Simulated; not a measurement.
Planning a GW calculation on MoSeS (2H monolayer (Janus)).

The cell holds 3 atoms: 1 Mo, 1 S and 1 Se. Its edges and angles: a = 3.252 Å, b = 3.252 Å, c = 29.700 Å, α = 90.0°, β = 90.0°, γ = 120.0°. Vacuum lies along c.

```
Mo S Se
1.0
     3.25159    0.00000    0.00000
    -1.62580    2.81596    0.00000
     0.00000    0.00000   29.70000
Mo S Se
1 1 1
Direct
  0.33333 0.66667 0.50296
  0.66667 0.33333 0.55439
  0.66667 0.33333 0.44561
```

The structure was relaxed with PBE. The runs that relaxed it are not among those shown.

Runs so far (start PBE, PAW set soft_1 files, 6×6×1 mesh). Times are wall times on 4 threads of Arm Neoverse V1, shared host, good to a factor of about two.

| bands summed | cutoff (eV) | gap on the mesh (eV) | time |
| --- | --- | --- | --- |
| 104 | 27 | 2.201 | 18 s |
| 263 | 54 | 2.250 | 70 s |

Q: What should the next rung give, with 545 bands and screening to 90 eV, and where is the limit?

The error falls about as one over the bands when the cutoff rises with them. A line through the two highest rungs given predicts 2.266 eV; the run gave 2.254 eV, a miss of 0.013 eV, so the law fails here: the steps don't follow it yet. The two highest rungs put the limit near 2.257 eV, the pair below near 2.282 eV; neither can be trusted until a further rung is run.

Gaps are over the mesh's points; an edge off the mesh would be missed. Limits: not at the basis limit; coarse mesh for a sheet; no spin-orbit coupling.

[Paths, hosts, dates, memory and timing lines, banners, echoed tables and standing remarks are left out of the program output.]

[Logs are printed without paths, hosts, clocks, repeated set-up lines and the standing remarks that a program may print on its own settings, such as how far it seeks lower states.]

[Runs of the session that timed out or met a known fault of the program may be left out.]

[Cells called generated may have been cut or substituted from an entry of the Crystallography Open Database or the Materials Project.]

[Hosts, paths, dates, database ids (printed as entryN), source tags and the programs' standing remarks are cut or masked in the printed files.]
